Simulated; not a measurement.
# Stack of TiSi2P4 under Y2CF2 MXene, shifted by two thirds of the diagonal in a perpendicular field, part 2 of 4

Aim: how the stack of TiSi2P4 under Y2CF2 MXene, shifted by two thirds of the diagonal screens a field along its normal, and what the field does to its bands. A positive field points along +c.

Plane-wave DFT, PBE-D3(BJ), built-in PAW.

So far. Step 2 (Relaxing the slab): The lattice constant a goes from 3.479 to 3.528 Å.

### 3. Single point, field 0, start network

A sawtooth potential applies the field, turning back in the middle of the vacuum. With the dipole correction the typed value is the field outside the slab. The induced dipole is small, so the SCF threshold is tight.

The cell differs from the one that the last finished run ended in (c 63.605 → 35.726 Å).

input.yaml

```yaml
crystal:
  lattice:
    - [3.5282420566, 0.0, 0.0]
    - [-1.7641210283, 3.0555472517, 0.0]
    - [0.0, 0.0, 35.7258046404]
  atoms:
    - { symbol: P, position: [0.0, 0.0, 0.2519187487] }
    - { symbol: Si, position: [0.3333333333, 0.6666666667, 0.2799348604] }
    - { symbol: P, position: [0.3333333333, 0.6666666667, 0.3425541574] }
    - { symbol: Ti, position: [0.0, 0.0, 0.3819584203] }
    - { symbol: P, position: [0.3333333333, 0.6666666667, 0.4215012633] }
    - { symbol: Si, position: [0.3333333333, 0.6666666667, 0.4839081488] }
    - { symbol: P, position: [0.0, 0.0, 0.5120247879] }
    - { symbol: F, position: [0.0, 0.0, 0.6057835638] }
    - { symbol: "Y", position: [0.3333333333, 0.6666666667, 0.637486199] }
    - { symbol: C, position: [0.6666666667, 0.3333333333, 0.6764477192] }
    - { symbol: "Y", position: [0.0, 0.0, 0.7148582131] }
    - { symbol: F, position: [0.3333333333, 0.6666666667, 0.7480812513] }
kpoints:
  mp_grid: { grid: [18, 18, 1] }
  band_path:
    path: [[0, 0, 0], [0.5, 0, 0], [0.33333333, 0.33333333, 0], [0, 0, 0]]
    npoints: 16
hamiltonian:
  xc: pbe
  dispersion: d3bj
scf:
  occupations: { method: fermi_dirac, width: 0.02585 }
  convergence: { dr2_threshold: 1.0e-10 }
efield:
  axis: 3
  dipole_correction: true
  ramp_position: 0.97
  ramp_width: 0.06
  amplitude: 0
output:
  dos: { projected: true, e_range: [-6, 5] }
  bader: true
  write_potential: true
  write_density: true
  volumetric_format: npy
  elf: true
```

Command:

```
dft run input.yaml --threads 4 --pin off --max-ram 6144MiB --backend cpu --events-out ev --progress --plain --runs-dir out
```

Numbers of over 12 decimals in the logs are rounded to 6 here.

Output:

```text
[...]
Crystal: 12 atoms, lattice volume = 385.150 Å³
Basis set: ecut = 420 eV, 7505 PW (Γ)
Bands: 52, of which v1, the nominal top of the filled ones, is band 40 counted from 1 (39 counted from 0)
Symmetry: 6 space group operations
[...]
k-points: 37 of 324 (time reversal used)
[...]
SCF iter   1: F=—  HF=-16371.290216 eV  |F-HF|=—  |Δ(HF+E_count)|=         —  Δρ=1.04e-2  dr2=1.07e1  ethr=1.77e-3  p=0.054 e·Å  D=2.53e-2 V/Å  ΔV_dip=-0.90 eV  dr2_dipole=5.23e0  V_vac-E_F(+/−)=4.02/4.92 eV  ⟨swp⟩=9.1  Hψ=10306  notcnv=0  defer=70
efield: sawtooth ramp at fractional position 0.9700 (set: `efield.ramp_position`, or a place that a band, a saddle search or an elastic batch's reference lends), width 0.0600; the density the first Hamiltonian is built on has a dipole p = 0.054 e·Å; the dipole correction subtracts the counter field D = 2.53e-2 V/Å, which shifts the + side's vacuum level by -0.90 eV against the − side's; the planar-averaged density in the ramp window peaks in size at 9.0e-6 e/Å³
[...]
SCF iter   2: F=—  HF=-16371.203936 eV  |F-HF|=—  |Δ(HF+E_count)|=   8.63e-2  Δρ=2.88e-3  dr2=3.90e-1  ethr=1.77e-3  p=0.068 e·Å  D=3.21e-2 V/Å  ΔV_dip=-1.15 eV  dr2_dipole=1.71e-1  V_vac-E_F(+/−)=4.37/5.51 eV  ⟨swp⟩=1.8  Hψ=2315  notcnv=0  defer=143
[...]
SCF iter  15: F=-16371.197762 eV  HF=-16371.197762 eV  |F-HF|=1.36e-10  |Δ(HF+E_count)|=  8.55e-11  Δρ=6.96e-8  dr2=3.09e-11  ethr=1.00e-12  p=0.071 e·Å  D=3.35e-2 V/Å  ΔV_dip=-1.20 eV  dr2_dipole=4.85e-13  V_vac-E_F(+/−)=4.31/5.51 eV  ⟨swp⟩=14.5  Hψ=7280  notcnv=0
SCF 1 converged in 15 iterations: F = -16371.197762 eV  dr2 = 3.09e-11
[...]
NSCF: frozen V_eff on 49 k-points
efield: sawtooth ramp at fractional position 0.9700 (kept from the solve that this one continues, or follows in the run), width 0.0600; the density the first Hamiltonian is built on has a dipole p = 0.071 e·Å; the dipole correction subtracts the counter field D = 3.35e-2 V/Å, which shifts the + side's vacuum level by -1.20 eV against the − side's; the planar-averaged density in the ramp window peaks in size at 1.5e-6 e/Å³
[...]
SCF converged after 15 iterations
Free energy (F): -16371.197762 eV
[...]
Internal energy: -16371.194133 eV  (E = F + TS)
E sigma→0 (E₀):  -16371.195947 eV
Entropy (-TS):   -0.003628 eV (-0.302 meV/atom)
Fermi energy:    2.257478 eV
Dipole field:    D = 0.033510 V/Å  (p = 0.071326 e·Å, saw-weighted, corrected)
Work function:   Φ+ = 4.3079 eV   Φ− = 5.5050 eV
Levels:          The Fermi level and band energies are counted from a zero that moves with the ramp; work functions are not
[...]
--- Band table (eV; the first three rows and the last of 37) ---
  k-point 0: bands = [... 36 lower, 2.1698, 2.1698, 2.2634, 2.2634, 3.0124, 4.9122, 4.9122, 5.0865, ... 8 higher]
  k-point 1: bands = [... 36 lower, 2.1077, 2.1197, 2.1588, 2.2498, 3.0332, 4.8178, 4.9953, 5.0017, ... 8 higher]
  k-point 2: bands = [... 36 lower, 1.8941, 1.9198, 1.9829, 2.2144, 3.0205, 4.6079, 4.7550, 4.9904, ... 8 higher]
  k-point 36: bands = [... 36 lower, 0.9415, 0.9720, 1.5556, 1.5963, 3.2335, 3.9537, 4.1934, 4.2904, ... 8 higher]
--- Bader charges: 12 sites ---
  site symbol  charge [e]  shift [e]
     0      P     -1.3462     0.0199
     1     Si      1.8469     0.0269
     2      P     -1.2525     0.0070
     3     Ti      1.4966     0.0001
     4      P     -1.2568     0.0073
     5     Si      1.8530     0.0271
     6      P     -1.3680     0.0198
     7      F     -0.8323     0.0001
     8      Y      1.9334     0.0002
     9      C     -2.1647     0.0002
    10      Y      1.9210     0.0002
    11      F     -0.8306     0.0001
  estimated error of the sums over rays = 6.6e-4 e
```

The job ended after 46 s (4 threads of AMD EPYC 9R14 (Zen 4), shared host; peak memory 1.4 GiB).

This step gave:

- energy at zero smearing: -16371.1959 eV
- work function, upper face: 4.308 eV
- work function, lower face: 5.505 eV
- dipole along the normal: 0.07133 e·Å
- step between the vacuum levels: -1.197 eV

Running mean over a fixed 2.5 Å (it still follows the layers) of the planar mean; the ramp of the sawtooth is left out. Table of electron's electrostatic potential energy less the Fermi level by z:

z (Å), electron's electrostatic potential energy less the Fermi level (eV) and a bar from the least value:
```
        4       5.50 ##############################
        5       5.50 ##############################
        6       5.47 ##############################
        7       4.80 ############################
        8      -0.30 #################
        9      -6.54 ####
       10      -7.04 ##
       11      -4.19 #########
       12      -3.99 #########
       13      -7.22 ##
       14      -7.23 ##
       15      -4.99 #######
       16      -4.02 #########
       17      -5.91 #####
       18      -7.82 #
       19      -2.58 ############
       20       2.66 ########################
       21      -0.23 #################
       22      -6.55 ####
       23      -8.17 
       24      -6.71 ###
       25      -7.78 #
       26      -7.64 #
       27      -2.26 #############
       28       2.70 ########################
       29       4.26 ###########################
       30       4.31 ###########################
       31       4.31 ###########################
       32       4.31 ###########################
```

The density of states has structure finer than the step of the table below, so its rows give means over 0.2 eV, whole bins alone (the curve runs from -6 to 1.99 eV). Peaks (eV: height): -5.92: 32.6, -5.81: 39.4, -5.64: 36.8, -5.59: 38.8, -1.09: 14.1, -0.98: 17.6, -0.71: 27.4.

The density of states by energy, zero at the Fermi level; means over each step:

```
energy (eV)  density of states (states/eV a cell)
       -5.8                                  14.4
       -5.6                                  16.8
       -5.4                                 0.497
       -5.2                                 0.982
       -5.0                                  1.30
       -4.8                                  6.29
       -4.6                                  2.64
       -4.4                                  3.39
       -4.2                                  2.65
       -4.0                                  2.04
       -3.8                                  5.81
       -3.6                                  3.54
       -3.4                                  2.97
       -3.2                                  4.84
       -3.0                                  3.30
       -2.8                                  3.76
       -2.6                                  4.53
       -2.4                                  5.55
       -2.2                                  4.61
       -2.0                                  5.63
       -1.8                                  5.67
       -1.6                                  6.37
       -1.4                                  9.72
       -1.2                                  8.02
       -1.0                                  13.6
       -0.8                                  12.1
       -0.6                                  5.91
       -0.4                                  3.49
       -0.2                                  4.32
        0.0                                  1.43
        0.2                                  1.88
        0.4                                  3.36
        0.6                                  2.28
        0.8                                  1.61
        1.0                                 0.182
        1.2                                 0.720
        1.4                                  1.38
        1.6                                  2.65
        1.8                                  5.14
```

Projected DOS per atom over height of the atomic layer and energy from the Fermi level. Layers: P Si P Ti P Si P F Y C Y F from below.

Values in states/eV, 22 rows by 12 columns, each cell a mean:
```
0.3 0.4 0.1 1.4 0.1 0.5 0.4 0.0 0.4 0.1 0.4 0.0
0.1 0.1 0.0 0.0 0.0 0.2 0.2 0.0 0.4 0.0 0.4 0.0
0.0 0.0 0.0 0.1 0.0 0.0 0.0 0.0 0.2 0.0 0.2 0.0
0.1 0.1 0.0 1.4 0.0 0.1 0.1 0.0 0.0 0.0 0.0 0.0
0.1 0.1 0.1 2.2 0.1 0.1 0.1 0.0 0.0 0.0 0.0 0.0
0.0 0.0 0.1 0.6 0.1 0.0 0.0 0.0 0.2 0.7 0.2 0.0
0.0 0.0 0.3 0.5 0.3 0.0 0.0 0.0 0.5 1.6 0.5 0.0
0.6 0.0 1.2 1.0 1.1 0.0 0.4 0.1 1.0 3.2 1.0 0.1
1.1 0.2 1.6 1.9 1.7 0.1 0.9 0.1 0.6 1.5 0.5 0.1
0.9 0.2 0.7 0.7 0.7 0.2 0.7 0.1 0.8 2.1 0.8 0.1
1.1 0.3 0.7 0.6 0.7 0.3 1.2 0.0 0.1 0.2 0.1 0.0
0.9 0.4 0.8 0.5 0.9 0.4 1.0 0.0 0.0 0.0 0.0 0.0
0.8 0.5 0.9 0.6 0.9 0.5 0.7 0.0 0.0 0.0 0.0 0.0
0.7 0.5 0.4 0.3 0.4 0.5 0.7 0.0 0.0 0.0 0.0 0.0
0.7 0.5 0.6 0.4 0.6 0.5 0.7 0.0 0.0 0.0 0.0 0.0
0.7 0.5 0.8 0.5 0.8 0.5 0.7 0.0 0.0 0.0 0.0 0.0
0.3 0.3 0.4 0.3 0.4 0.3 0.4 0.0 0.0 0.0 0.0 0.0
0.3 0.4 0.5 0.3 0.5 0.4 0.3 0.0 0.0 0.0 0.0 0.0
0.7 0.7 0.8 0.2 0.8 0.8 0.7 0.0 0.0 0.0 0.0 0.0
0.2 0.2 0.1 0.0 0.1 0.3 0.3 0.0 0.0 0.0 0.0 0.0
0.1 0.1 0.0 0.0 0.0 0.1 0.1 1.0 0.1 0.1 0.2 3.3
0.1 0.1 0.0 0.0 0.0 0.1 0.1 8.2 0.6 0.3 0.6 7.7
```
Columns: height of the atomic layer (Å) from 9 to 26.7 (not evenly spaced); rows upwards: energy from the Fermi level (eV) from -5.96 to 1.96.

Electronic bands along the path, in eV, zero at the Fermi level:

```
  point  band 37  band 38  band 39  band 40  band 41  band 42  band 43  band 44
      Γ    -0.09    -0.09     0.01     0.01     0.75     2.65     2.65     2.83
halfway    -0.91    -0.89    -0.78    -0.14     0.41     1.84     1.88     2.00
      M    -1.28    -0.71    -0.43    -0.19    -0.04     1.09     1.32     1.46
halfway    -1.34    -0.87    -0.78    -0.70     0.53     1.83     2.00     2.13
      K    -1.32    -1.29    -0.70    -0.66     0.98     1.70     1.94     2.03
halfway    -1.02    -0.94    -0.89    -0.49     0.42     2.23     2.41     2.58
      Γ    -0.09    -0.09     0.01     0.01     0.75     2.65     2.65     2.83
```

Electrostatic potential energy in the ca plane at fractional y = 0.667, with atoms of Si and P and Y and F within 0.2 Å of it. With pseudopotentials it is smooth inside the atoms' cores, unlike the true potential.

Values in eV, 5 rows by 16 columns, each cell a mean:
```
  6   4   0   1   6   7   4   2   5   0  -7   2   6   7   7   7
  3   1  -1   3   7   6   2  -5   3   2  -3   3   6   7   7   7
-16 -24 -26   3   6   5 -11 -43 -11   4   1 -21   5   7   7   7
-24 -32 -35   3   6   5 -15 -49 -16   5   0 -35   4   7   7   7
 -2  -6  -7   3   7   6  -2 -19  -1   3   0   1   7   7   7   7
```
Columns run along c (16.0 Å, from fractional 0.43 to 0.88 of the cell; values clipped at the 3rd and 97th percentile), rows up along a (3.5 Å). Atoms in or near the plane, at fractional coordinates: Si at (0.48, 0.33), Y at (0.64, 0.33), F at (0.75, 0.33).

Valence density in the ca plane at fractional y = 0.667, with atoms of Si and P and Y and F within 0.2 Å of it. It is the smooth field of the valence electrons, not physical close to the nuclei.

Values in e/Å³, 5 rows by 16 columns, each cell a mean:
```
0.00 0.00 0.00 0.00 0.00 0.01 0.07 0.30 0.26 0.08 0.10 0.18 0.21 0.17 0.08 0.11
0.00 0.00 0.00 0.00 0.00 0.00 0.06 0.27 0.33 0.14 0.22 0.30 0.21 0.32 0.18 0.17
0.00 0.00 0.00 0.00 0.00 0.00 0.03 0.19 0.31 0.40 0.55 0.57 0.31 0.57 0.55 0.35
0.00 0.00 0.00 0.00 0.00 0.00 0.02 0.18 0.21 0.48 0.53 0.50 0.35 0.44 0.63 0.36
0.00 0.00 0.00 0.00 0.00 0.00 0.04 0.24 0.38 0.23 0.38 0.45 0.24 0.50 0.32 0.25
```
Columns run along c (16.0 Å, from fractional 0.04 to 0.49 of the cell), rows up along a (3.5 Å). Atoms in or near the plane, at fractional coordinates: Si at (0.28, 0.33), P at (0.34, 0.33), P at (0.42, 0.33), Si at (0.48, 0.33).

ELF in the ca plane at fractional y = 0.667, with atoms of Si and P and Y and F within 0.2 Å of it. It is the smooth field of the valence electrons, not physical close to the nuclei.

Values, 5 rows by 16 columns, each cell a mean:
```
0.15 0.23 0.61 0.70 0.33 0.17 0.36 0.13 0.66 0.35 0.26 0.04 0.01 0.00 0.00 0.00
0.42 0.40 0.73 0.61 0.23 0.10 0.19 0.22 0.44 0.32 0.14 0.23 0.12 0.01 0.00 0.00
0.70 0.57 0.52 0.26 0.04 0.01 0.36 0.78 0.35 0.18 0.30 0.75 0.46 0.04 0.00 0.00
0.67 0.59 0.37 0.19 0.02 0.01 0.47 0.71 0.42 0.13 0.40 0.71 0.52 0.04 0.00 0.00
0.62 0.52 0.74 0.48 0.13 0.05 0.17 0.49 0.32 0.27 0.12 0.49 0.26 0.02 0.00 0.00
```
Columns run along c (16.0 Å, from fractional 0.43 to 0.88 of the cell), rows up along a (3.5 Å). Atoms in or near the plane, at fractional coordinates: Si at (0.48, 0.33), Y at (0.64, 0.33), F at (0.75, 0.33).

The work function of the upper face is 4.31 eV.

### 4. Atoms held, field 0.1 V/Å

Changes to input.yaml since step 3:

```diff
@@ -32,8 +32,6 @@
   dipole_correction: true
-  ramp_position: 0.97
-  ramp_width: 0.06
-  amplitude: 0
+  ramp_position: 0.9556
+  ramp_width: 0.0788
+  amplitude: 0.1
 output:
-  dos: { projected: true, e_range: [-6, 5] }
-  bader: true
   write_potential: true
@@ -41,2 +39 @@
   volumetric_format: npy
-  elf: true
```

Output:

```text
[...]
Crystal: 12 atoms, lattice volume = 385.150 Å³
Basis set: ecut = 420 eV, 7505 PW (Γ)
Bands: 52, of which v1, the nominal top of the filled ones, is band 40 counted from 1 (39 counted from 0)
Symmetry: 6 space group operations
[...]
k-points: 37 of 324 (time reversal used)
[...]
k-point 0: bands = [... 36 lower, 2.1449, 2.1449, 2.2523, 2.2523, 2.9838, 4.8856, 4.8856, 5.0622, ... 8 higher]
  k-point 1: bands = [... 36 lower, 2.0826, 2.0947, 2.1479, 2.2386, 3.0049, 4.7917, 4.9674, 4.9692, ... 8 higher]
  k-point 2: bands = [... 36 lower, 1.8806, 1.8968, 1.9580, 2.2031, 2.9931, 4.5831, 4.7174, 4.9916, ... 8 higher]
  k-point 36: bands = [... 36 lower, 0.9309, 0.9586, 1.5461, 1.5618, 3.2090, 3.9300, 4.1639, 4.2619, ... 8 higher]
[key lines of the parts left out:]
SCF converged after 26 iterations
Free energy (F): -16371.210437 eV
Fermi energy:    2.241007 eV
Dipole field:    D = 0.085600 V/Å  (p = 0.182196 e·Å, saw-weighted, corrected)
```

Elapsed: 33 s, on 4 threads; peak memory 1.3 GiB; 2.1 min of CPU time.

The dipole is 0.182 e·Å, 0.111 e·Å from its value without field.

### 5. Single point, field -0.1 V/Å

Changes to input.yaml since step 4:

```diff
@@ -34,3 +34,3 @@
   ramp_width: 0.0788
-  amplitude: 0.1
+  amplitude: -0.1
 output:
```

Output:

```text
[...]
Crystal: 12 atoms, lattice volume = 385.150 Å³
Basis set: ecut = 420 eV, 7505 PW (Γ)
Bands: 52, of which v1, the nominal top of the filled ones, is band 40 counted from 1 (39 counted from 0)
Symmetry: 6 space group operations
[...]
k-points: 37 of 324 (time reversal used)
[...]
k-point 0: bands = [... 36 lower, 2.1825, 2.1825, 2.2618, 2.2618, 3.0287, 4.9262, 4.9262, 5.0684, ... 8 higher]
  k-point 1: bands = [... 36 lower, 2.1205, 2.1323, 2.1570, 2.2482, 3.0491, 4.8312, 5.0088, 5.0236, ... 8 higher]
  k-point 2: bands = [... 36 lower, 1.8930, 1.9324, 1.9956, 2.2129, 3.0355, 4.6200, 4.7801, 4.9710, ... 8 higher]
  k-point 36: bands = [... 36 lower, 0.9395, 0.9736, 1.5522, 1.6190, 3.2456, 3.9651, 4.2104, 4.3064, ... 8 higher]
[key lines of the parts left out:]
SCF converged after 24 iterations
Free energy (F): -16371.196171 eV
Fermi energy:    2.261694 eV
Dipole field:    D = -0.018561 V/Å  (p = -0.039507 e·Å, saw-weighted, corrected)
```

The job ended after 33 s (4 threads; peak memory 1.3 GiB).

The dipole is -0.0395 e·Å, -0.111 e·Å from its value without field.

### 6. Atoms held, field 0.2 V/Å

Changes to input.yaml since step 5:

```diff
@@ -34,3 +34,3 @@
   ramp_width: 0.0788
-  amplitude: -0.1
+  amplitude: 0.2
 output:
```

Output:

```text
[...]
Crystal: 12 atoms, lattice volume = 385.150 Å³
Basis set: ecut = 420 eV, 7505 PW (Γ)
Bands: 52, of which v1, the nominal top of the filled ones, is band 40 counted from 1 (39 counted from 0)
Symmetry: 6 space group operations
[...]
k-points: 37 of 324 (time reversal used)
[...]
k-point 0: bands = [... 36 lower, 2.1255, 2.1255, 2.2465, 2.2465, 2.9607, 4.8643, 4.8643, 5.0429, ... 8 higher]
  k-point 1: bands = [... 36 lower, 2.0630, 2.0753, 2.1422, 2.2328, 2.9822, 4.7707, 4.9388, 4.9483, ... 8 higher]
  k-point 2: bands = [... 36 lower, 1.8670, 1.8847, 1.9386, 2.1971, 2.9713, 4.5634, 4.6854, 4.9955, ... 8 higher]
  k-point 36: bands = [... 36 lower, 0.9255, 0.9510, 1.5332, 1.5420, 3.1901, 3.9118, 4.1397, 4.2389, ... 8 higher]
[key lines of the parts left out:]
SCF converged after 25 iterations
Free energy (F): -16371.234201 eV
Fermi energy:    2.230181 eV
Dipole field:    D = 0.137697 V/Å  (p = 0.293085 e·Å, saw-weighted, corrected)
```

Elapsed: 34 s, on 4 threads; peak memory 1.3 GiB.

The dipole is 0.293 e·Å, 0.222 e·Å from its value without field.

### 7. Single point, field -0.2 V/Å

Changes to input.yaml since step 6:

```diff
@@ -34,3 +34,3 @@
   ramp_width: 0.0788
-  amplitude: 0.2
+  amplitude: -0.2
 output:
```

Output:

```text
[...]
Crystal: 12 atoms, lattice volume = 385.150 Å³
Basis set: ecut = 420 eV, 7505 PW (Γ)
Bands: 52, of which v1, the nominal top of the filled ones, is band 40 counted from 1 (39 counted from 0)
Symmetry: 6 space group operations
[...]
k-points: 37 of 324 (time reversal used)
[...]
k-point 0: bands = [... 36 lower, 2.2009, 2.2009, 2.2651, 2.2651, 3.0506, 4.9159, 4.9456, 4.9456, ... 8 higher]
  k-point 1: bands = [... 36 lower, 2.1389, 2.1507, 2.1602, 2.2516, 3.0707, 4.8498, 4.9550, 5.0278, ... 8 higher]
  k-point 2: bands = [... 36 lower, 1.8964, 1.9512, 2.0140, 2.2165, 3.0563, 4.6376, 4.8108, 4.9407, ... 8 higher]
  k-point 36: bands = [... 36 lower, 0.9424, 0.9826, 1.5539, 1.6477, 3.2634, 3.9822, 4.2328, 4.3281, ... 8 higher]
[key lines of the parts left out:]
SCF converged after 25 iterations
Free energy (F): -16371.205661 eV
Fermi energy:    2.271621 eV
Dipole field:    D = -0.070615 V/Å  (p = -0.150301 e·Å, saw-weighted, corrected)
```

Run time: 37 s. Hardware: 4 threads; peak memory 1.3 GiB.

The dipole is -0.150 e·Å, -0.222 e·Å from its value without field.

### 8. Atoms held, field 0.35 V/Å

Changes to input.yaml since step 7:

```diff
@@ -32,6 +32,8 @@
   dipole_correction: true
-  ramp_position: 0.9556
-  ramp_width: 0.0788
-  amplitude: -0.2
+  ramp_position: 0.9392
+  ramp_width: 0.1116
+  amplitude: 0.35
 output:
+  dos: { projected: true, e_range: [-6, 5] }
+  bader: true
   write_potential: true
@@ -39 +41,2 @@
   volumetric_format: npy
+  elf: true
```

Output:

```text
[...]
Crystal: 12 atoms, lattice volume = 385.150 Å³
Basis set: ecut = 420 eV, 7505 PW (Γ)
Bands: 52, of which v1, the nominal top of the filled ones, is band 40 counted from 1 (39 counted from 0)
Symmetry: 6 space group operations
[...]
k-points: 37 of 324 (time reversal used)
[...]
0      P     -1.3679     0.0200
     1     Si      1.8496     0.0275
     2      P     -1.2522     0.0075
     3     Ti      1.4955     0.0001
     4      P     -1.2578     0.0073
     5     Si      1.8523     0.0271
     6      P     -1.3663     0.0198
     7      F     -0.8325     0.0001
     8      Y      1.9323     0.0002
     9      C     -2.1593     0.0002
    10      Y      1.9299     0.0002
    11      F     -0.8238     0.0001
  estimated error of the sums over rays = 6.4e-4 e
[key lines of the parts left out:]
SCF converged after 30 iterations
Free energy (F): -16371.290647 eV
Fermi energy:    2.212983 eV
Dipole field:    D = 0.215907 V/Å  (p = 0.459551 e·Å, saw-weighted, corrected)
```

It took 59 s on 4 threads; peak memory 1.4 GiB; 3.9 min of CPU time.

The dipole is 0.460 e·Å, 0.388 e·Å from its value without field.

(Part 2 of 4 ends here.)

[Logs are printed without paths, hosts, clocks, repeated set-up lines and the standing remarks that a program may print on its own settings, such as how far it seeks lower states.]

[Hosts, paths, dates, database ids (printed as entryN), source tags and the programs' standing remarks are cut or masked in the printed files.]

[Maps of the electrostatic potential energy from the program leave out the sawtooth potential of an applied field or a dipole correction, so their vacuum need not be flat; planar profiles and work functions include it.]

[The density of states shown here was stored with 400 of the rows of the run's finer table, so its peaks can read low, often by over a quarter, or be missed, and its means over a window can be off by a tenth or more.]
